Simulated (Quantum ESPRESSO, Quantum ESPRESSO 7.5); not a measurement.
## 1T-TiS2, 1 layer against a metal electrode: a series in the charge of the slab

Aim: how the results for 1T-TiS2, 1 layer against a metal electrode change with the charge of the slab.

Method: plane-wave DFT, PBE, GBRV ultrasoft pseudopotentials (geometry by pw.x at PBE-D3(BJ), GBRV ultrasoft), in Quantum ESPRESSO 7.5.

## (1) The structure

The cell holds 3 atoms: 2 S and 1 Ti. Its edges and angles: a = 3.410 Å, b = 3.410 Å, c = 19.114 Å, α = 90.0°, β = 90.0°, γ = 120.0°. It derives from TiS2. Vacuum lies along c.

Set-up: The slab is relaxed neutral under PBE-D3(BJ), then held. ESM with bc3: vacuum below and a metal electrode about 6 Å above the top atoms. Fermi-Dirac smearing of 0.004 Ry and a dense mesh. Charges are set per cell from the starting area.

Members 2, 3, 4.5, 6, 7 and 8 took the same steps and show in the table alone.

## (2) Variable-cell relaxation of the reference

What the set-up leaves free in this member is relaxed.

File ref.relax.in:

```
&control
  prefix = 'ref.relax'
  outdir = './out'
  pseudo_dir = './pseudo'
  nstep = 80
  forc_conv_thr = 0.0004
  calculation = 'vc-relax'
  etot_conv_thr = 1e-06
/
&system
  ibrav = 0
  nat = 3
  ntyp = 2
  ecutwfc = 50
  ecutrho = 250
  vdw_corr = 'grimme-d3'
  dftd3_version = 4
  occupations = 'smearing'
  smearing = 'fd'
  degauss = 0.004
/
&electrons
  conv_thr = 1e-09
  mixing_beta = 0.4
  electron_maxstep = 120
  mixing_mode = 'plain'
/
&ions
/
&cell
  cell_dofree = '2Dxy'
  press_conv_thr = 0.3
/
ATOMIC_SPECIES
  S   32.0600  s_pbe_v1.4.uspp.F.UPF
  Ti  47.8670  ti_pbe_v1.4.uspp.F.UPF
CELL_PARAMETERS angstrom
  3.41000000000000 0.00000000000000 0.00000000000000
  -1.70500000000000 2.95314662690494 0.00000000000000
  0.00000000000000 0.00000000000000 19.11388289225312
ATOMIC_POSITIONS crystal
  S   0.666666666700 0.333333333300 0.418543947616
  Ti  0.000000000000 0.000000000000 0.500000000000
  S   0.333333333300 0.666666666700 0.581456052384
K_POINTS automatic
  12 12 1 0 0 0
```

Launch:

```bash
$ OMP_NUM_THREADS=1 mpirun -n 4 pw.x -nk 4 -in ref.relax.in > ref.relax.out
```

The log of the run:

```text
Program PWSCF v.7.5 starts
[citation notice left out]

     Parallel version (MPI & OpenMP), running on       4 processor cores
     Number of MPI processes:                 4
     Threads/MPI process:                     1

     MPI processes distributed on     1 nodes
[...]
Current dimensions of program PWSCF are:
     Max number of different atomic species (ntypx) = 10
     Max number of k-points (npk) =  40000
     Max angular momentum in pseudopotentials (lmaxx) =  4
     Message from routine setup:
     using ibrav=0 with symmetry is DISCOURAGED, use correct ibrav instead

     K-points division:     npool     =       4
     Subspace diagonalization in iterative solution of the eigenvalue problem:
     a serial algorithm will be used

     G-vector sticks info
     --------------------
     sticks:   dense  smooth     PW     G-vecs:    dense   smooth      PW
     Sum         721     583    163                86653    62173   10007

     Using Slab Decomposition

     bravais-lattice index     =            0
     lattice parameter (alat)  =       6.4440  a.u.
     unit-cell volume          =    1298.9275 (a.u.)^3
     number of atoms/cell      =            3
     number of atomic types    =            2
     number of electrons       =        24.00
     number of Kohn-Sham states=           16
     kinetic-energy cutoff     =      50.0000  Ry
     charge density cutoff     =     250.0000  Ry
     scf convergence threshold =      1.0E-09
     mixing beta               =       0.4000
     number of iterations used =            8  plain     mixing
     energy convergence thresh.=      1.0E-06
     force convergence thresh. =      4.0E-04
     press convergence thresh. =      3.0E-01
     Exchange-correlation=  SLA  PW   PBX  PBC
                           (   1   4   3   4   0   0   0)
     nstep                     =           80

     celldm(1)=   6.443966  celldm(2)=   0.000000  celldm(3)=   0.000000
     celldm(4)=   0.000000  celldm(5)=   0.000000  celldm(6)=   0.000000

     crystal axes: (cart. coord. in units of alat)
               a(1) = (   1.000000   0.000000   0.000000 )
               a(2) = (  -0.500000   0.866025   0.000000 )
               a(3) = (   0.000000   0.000000   5.605244 )

     reciprocal axes: (cart. coord. in units 2 pi/alat)
               b(1) = (  1.000000  0.577350 -0.000000 )
               b(2) = (  0.000000  1.154701  0.000000 )
               b(3) = (  0.000000 -0.000000  0.178404 )

     PseudoPot. # 1 for S  read from file:
     ./pseudo/s_pbe_v1.4.uspp.F.UPF
     Pseudo is Ultrasoft + core correction, Zval =  6.0
     Generated by new atomic code, or converted to UPF format
     Using radial grid of  907 points,  6 beta functions with:
                l(1) =   0
                l(2) =   0
                l(3) =   1
                l(4) =   1
                l(5) =   2
                l(6) =   2
     Q(r) pseudized with  8 coefficients,  rinner =    1.300   1.300   1.300
                                                       1.300   1.300

     PseudoPot. # 2 for Ti read from file:
     ./pseudo/ti_pbe_v1.4.uspp.F.UPF
     Pseudo is Ultrasoft + core correction, Zval = 12.0
     Generated by new atomic code, or converted to UPF format
     Using radial grid of  851 points,  6 beta functions with:
                l(1) =   0
                l(2) =   0
                l(3) =   1
                l(4) =   1
                l(5) =   2
                l(6) =   2
     Q(r) pseudized with  6 coefficients,  rinner =    1.000   1.000   1.000
                                                       1.000   1.000

     atomic species   valence    mass     pseudopotential
     S                 6.00    32.06000     S ( 1.00)
     Ti               12.00    47.86700     Ti( 1.00)

     12 Sym. Ops., with inversion, found

   Cartesian axes

     site n.     atom                  positions (alat units)
         1        S      tau(   1) = (   0.5000000   0.2886751   2.3460411  )
         2        Ti     tau(   2) = (   0.0000000   0.0000000   2.8026221  )
         3        S      tau(   3) = (  -0.0000000   0.5773503   3.2592032  )

     --------------------------------------------
     DFT-D3 Dispersion Correction (3-body terms):
     --------------------------------------------
       Reference C6 values for interpolation:

         atom   Coordination number   C6
         S          0.000           268.01
         S          0.995           261.99
         S          1.990           251.62
         Ti         0.000          2723.84
         Ti         1.830           604.00
         Ti         3.868           643.18

       Values used:

         atom   Coordination number  R0_AB[au]  C6      C8
         S          3.172            3.128    251.62  12327.26
         Ti         7.742            3.557    643.18  76289.64
         S          3.172            3.128    251.62  12327.26

         Molecular C6 ( Ry / a.u.^6 ) =      3232.09

     number of k points=    19  Fermi-Dirac smearing, width (Ry)=  0.0040
                       cart. coord. in units 2pi/alat
        k(    1) = (   0.0000000   0.0000000   0.0000000), wk =   0.0138889
        k(    2) = (   0.0000000   0.0962250   0.0000000), wk =   0.0833333
        k(    3) = (   0.0000000   0.1924501   0.0000000), wk =   0.0833333
        k(    4) = (   0.0000000   0.2886751   0.0000000), wk =   0.0833333
        k(    5) = (   0.0000000   0.3849002   0.0000000), wk =   0.0833333
        k(    6) = (   0.0000000   0.4811252   0.0000000), wk =   0.0833333
        k(    7) = (   0.0000000  -0.5773503   0.0000000), wk =   0.0416667
        k(    8) = (   0.0833333   0.1443376   0.0000000), wk =   0.0833333
        k(    9) = (   0.0833333   0.2405626   0.0000000), wk =   0.1666667
        k(   10) = (   0.0833333   0.3367877   0.0000000), wk =   0.1666667
[...]
k(   19) = (   0.3333333   0.5773503   0.0000000), wk =   0.0277778

     Dense  grid:    86653 G-vectors     FFT dimensions: (  36,  36, 192)

     Smooth grid:    62173 G-vectors     FFT dimensions: (  30,  30, 180)

     Estimated max dynamical RAM per process >     145.34 MB

     Estimated total dynamical RAM >     517.89 MB

     Check: negative core charge=   -0.000001

     Initial potential from superposition of free atoms

     starting charge      22.9999, renormalised to      24.0000

     negative rho (up, down):  1.854E-03 0.000E+00
     Starting wfcs are   18 randomized atomic wfcs

     total cpu time spent up to now is        3.0 secs

     per-process dynamical memory:    78.4 Mb

[...]
new trust radius        =       0.0671262421 bohr
     new conv_thr            =       0.0000000010 Ry

     new unit-cell volume =   1278.73531 a.u.^3 (   189.48902 Ang^3 )
     density =      0.98137 g/cm^3

CELL_PARAMETERS (angstrom)
   3.383391478   0.000000000   0.000000000
  -1.691695739   2.930102971   0.000000000
   0.000000000   0.000000000  19.113882892

ATOMIC_POSITIONS (crystal)
S                0.6666666667        0.3333333333        0.4220918459
Ti               0.0000000000        0.0000000000        0.5000000000
S                0.3333333333        0.6666666667        0.5779081541

[...]
NEW-OLD atomic charge density approx. for the potential
     New effective cutoffs (rho, wfc):  253.86   50.78

     Check: negative core charge=   -0.000001

     negative rho (up, down):  1.766E-03 0.000E+00

     total cpu time spent up to now is       35.4 secs

     per-process dynamical memory:    84.5 Mb

     Self-consistent Calculation

     iteration #  1     ecut=    50.00 Ry     beta= 0.40
     Davidson diagonalization with overlap
     ethr =  1.00E-06,  avg # of iterations =  8.6

     negative rho (up, down):  1.757E-03 0.000E+00

     total cpu time spent up to now is       37.5 secs

     total energy              =    -167.78918348 Ry
     estimated scf accuracy    <       0.00174485 Ry

[...]
iteration #  8     ecut=    50.00 Ry     beta= 0.40
[...]
negative rho (up, down):  1.756E-03 0.000E+00

[...]
End of self-consistent calculation

[...]
the Fermi energy is    -1.7301 ev

!    total energy              =    -167.78996158 Ry
     estimated scf accuracy    <          9.6E-11 Ry
     smearing contrib. (-TS)   =      -0.00036386 Ry
     internal energy E=F+TS    =    -167.78959772 Ry

     The total energy is F=E-TS. E is the sum of the following terms:
     one-electron contribution =    -814.37536422 Ry
     hartree contribution      =     406.87458351 Ry
     xc contribution           =     -34.84184728 Ry
     ewald contribution        =     274.61253491 Ry
     DFT-D3 Dispersion         =      -0.05950464 Ry

     convergence has been achieved in   8 iterations

     negative rho (up, down):  1.756E-03 0.000E+00

     Forces acting on atoms (cartesian axes, Ry/au):

     atom    1 type  1   force =     0.00000000    0.00000000    0.02972979
     atom    2 type  2   force =    -0.00000000    0.00000000    0.00000000
     atom    3 type  1   force =     0.00000000    0.00000000   -0.02972979

     Total force =     0.042044     Total SCF correction =     0.000014

     Computing stress (Cartesian axis) and pressure

     negative rho (up, down):  1.756E-03 0.000E+00
          total   stress  (Ry/bohr**3)                   (kbar)     P=      -13.38
  -0.00007091   0.00000000   0.00000000          -10.43        0.00        0.00
   0.00000000  -0.00007091   0.00000000            0.00      -10.43        0.00
   0.00000000   0.00000000  -0.00013111            0.00        0.00      -19.29

     Energy error            =      6.1E-03 Ry
     Gradient error          =      3.0E-02 Ry/Bohr
     Cell gradient error     =      1.0E+01 kbar

     number of scf cycles    =   3
     number of bfgs steps    =   2

     enthalpy           old  =    -167.7838221313 Ry
     enthalpy           new  =    -167.7899615784 Ry

     CASE: enthalpy          _new < enthalpy          _old

     new trust radius        =       0.1006893632 bohr
     new conv_thr            =       0.0000000007 Ry

     new unit-cell volume =   1263.30262 a.u.^3 (   187.20213 Ang^3 )
     density =      0.99336 g/cm^3

CELL_PARAMETERS (angstrom)
   3.362912914   0.000000000   0.000000000
  -1.681456457   2.912368014   0.000000000
   0.000000000   0.000000000  19.113882892

ATOMIC_POSITIONS (crystal)
S                0.6666666667        0.3333333333        0.4248794802
Ti              -0.0000000000        0.0000000000        0.5000000000
S                0.3333333333        0.6666666667        0.5751205198

[...]
NEW-OLD atomic charge density approx. for the potential
     New effective cutoffs (rho, wfc):  256.94   51.40

     Check: negative core charge=   -0.000001

     negative rho (up, down):  1.713E-03 0.000E+00

     total cpu time spent up to now is       49.1 secs

     per-process dynamical memory:    84.5 Mb

[...]
!    total energy              =    -167.79364456 Ry
[...]
Total force =     0.001374     Total SCF correction =     0.000016
[...]
number of bfgs steps    =   3
[...]
new trust radius        =       0.0022216237 bohr
[...]
!    total energy              =    -167.79364841 Ry
[...]
Total force =     0.000596     Total SCF correction =     0.000006
[...]
number of bfgs steps    =   4
[...]
new trust radius        =       0.0024437861 bohr
[...]
!    total energy              =    -167.79365376 Ry
[...]
Total force =     0.000036     Total SCF correction =     0.000008
[...]
number of bfgs steps    =   5
[...]
new trust radius        =       0.0036656792 bohr
[...]
!    total energy              =    -167.79365987 Ry
[...]
Total force =     0.000422     Total SCF correction =     0.000005
[...]
number of bfgs steps    =   6
[...]
new trust radius        =       0.0054985187 bohr
[...]
!    total energy              =    -167.79366507 Ry
[...]
Total force =     0.000486     Total SCF correction =     0.000007
[...]
number of bfgs steps    =   7
[...]
new trust radius        =       0.0028551000 bohr
[...]
!    total energy              =    -167.79366615 Ry
[...]
Total force =     0.000215     Total SCF correction =     0.000003
[...]
number of bfgs steps    =   8
[...]
new trust radius        =       0.0003763534 bohr
[...]
!    total energy              =    -167.79366623 Ry
[...]
Total force =     0.000058     Total SCF correction =     0.000001
[...]
Self-consistent Calculation

     iteration #  1     ecut=    50.00 Ry     beta= 0.40
     Davidson diagonalization with overlap
     ethr =  1.00E-06,  avg # of iterations = 15.4

     negative rho (up, down):  1.781E-03 0.000E+00

     total cpu time spent up to now is      141.4 secs

     total energy              =    -167.73933756 Ry
     estimated scf accuracy    <       0.25971100 Ry

[...]
iteration # 16     ecut=    50.00 Ry     beta= 0.40
[...]
negative rho (up, down):  1.820E-03 0.000E+00

[...]
End of self-consistent calculation

          k = 0.0000 0.0000 0.0000 (  7563 PWs)   bands (ev):

   -59.2232 -35.4601 -35.4033 -35.4033 -15.2515 -14.0314  -6.3018  -4.3255
    -4.3255  -3.1179  -1.5137  -1.5137  -1.1162  -1.1162  -0.5437   2.0875

          k =-0.0000 0.0974 0.0000 (  7571 PWs)   bands (ev):

   -59.2222 -35.4581 -35.4132 -35.4056 -15.1673 -14.0024  -6.2053  -4.6085
    -4.2968  -2.8917  -2.2458  -1.9341  -0.9487  -0.7124  -0.3624   1.7863

          k =-0.0000 0.1947 0.0000 (  7543 PWs)   bands (ev):

   -59.2196 -35.4528 -35.4401 -35.4117 -14.9264 -13.9214  -5.9317  -5.0995
    -4.2317  -3.4028  -2.6323  -2.4276  -1.0324  -0.2841  -0.0619   1.3610

          k =-0.0000 0.2921 0.0000 (  7566 PWs)   bands (ev):

   -59.2161 -35.4769 -35.4452 -35.4200 -14.5670 -13.8058  -5.6277  -5.4640
    -4.5456  -4.1899  -2.7731  -2.7191  -1.2324  -0.0571   0.15
[key lines of the parts left out:]
total energy              =    -167.79366418 Ry
the Fermi energy is    -1.6327 ev
convergence has been achieved in   6 iterations
```

Elapsed: 2.7 min, on 4 MPI ranks of AMD EPYC 9R14 (Zen 4), shared host; peak memory 0.75 GiB; 11 min of CPU time.

The steps of the relaxation:

```
step  energy less that of the first step (eV)  largest force (eV/Å)  volume (Å³)
   1                                   0.0000                1.5690       192.48
   2                                  -0.1071                1.2043       191.05
   3                                  -0.1906                0.7644       189.49
   4                                  -0.2407                0.0250       187.20
   5                                  -0.2408                0.0108       187.22
   6                                  -0.2409                0.0007       187.33
   7                                  -0.2409                0.0077       187.52
   8                                  -0.2410                0.0088       187.81
   9                                  -0.2410                0.0039       187.97
  10                                  -0.2410                0.0011       187.97
  11                                  -0.2410                0.0011       187.97
```

```
cell as run  before  after  change
      a (Å)   3.410  3.370  -1.2 %
      b (Å)   3.410  3.370  -1.2 %
```

The atoms that moved most (Å, along periodic axes as changes of fractional coordinates times the final cell, across vacuum about the mean position):

```
atom     dx     dy      dz  length
  S1  0.000  0.000   0.126   0.126
  S3  0.000  0.000  -0.126   0.126
```

The relaxed structure:

```cif
data_structure
_symmetry_space_group_name_H-M 'P 1'
_symmetry_Int_Tables_number 1
_cell_length_a 3.3698
_cell_length_b 3.3698
_cell_length_c 19.1139
_cell_angle_alpha 90.000
_cell_angle_beta 90.000
_cell_angle_gamma 120.000
_cell_volume 187.97
loop_
_atom_site_label
_atom_site_type_symbol
_atom_site_fract_x
_atom_site_fract_y
_atom_site_fract_z
_atom_site_occupancy
S1 S 0.66667 0.33333 0.42513 1
Ti2 Ti 0.00000 0.00000 0.50000 1
S3 S 0.33333 0.66667 0.57487 1
```

 The last row is no step: it is a fresh SCF in the final cell with a new plane-wave basis, +0 meV from the row before.

Numbers from this step:

```
free energy             : -2282.9491 eV
energy at zero smearing : -2282.9469 eV
Fermi energy            : -1.633 eV
```

(Part 1 of 3 ends here.)

[Logs are printed without paths, hosts, clocks, repeated set-up lines and the standing remarks that a program may print on its own settings, such as how far it seeks lower states.]

[Hosts, paths, dates, database ids (printed as entryN), source tags and the programs' standing remarks are cut or masked in the printed files.]

[Maps of the electrostatic potential energy from the unnamed code leave out the sawtooth potential of an applied field or a dipole correction, so their vacuum need not be flat; planar profiles and work functions include it.]
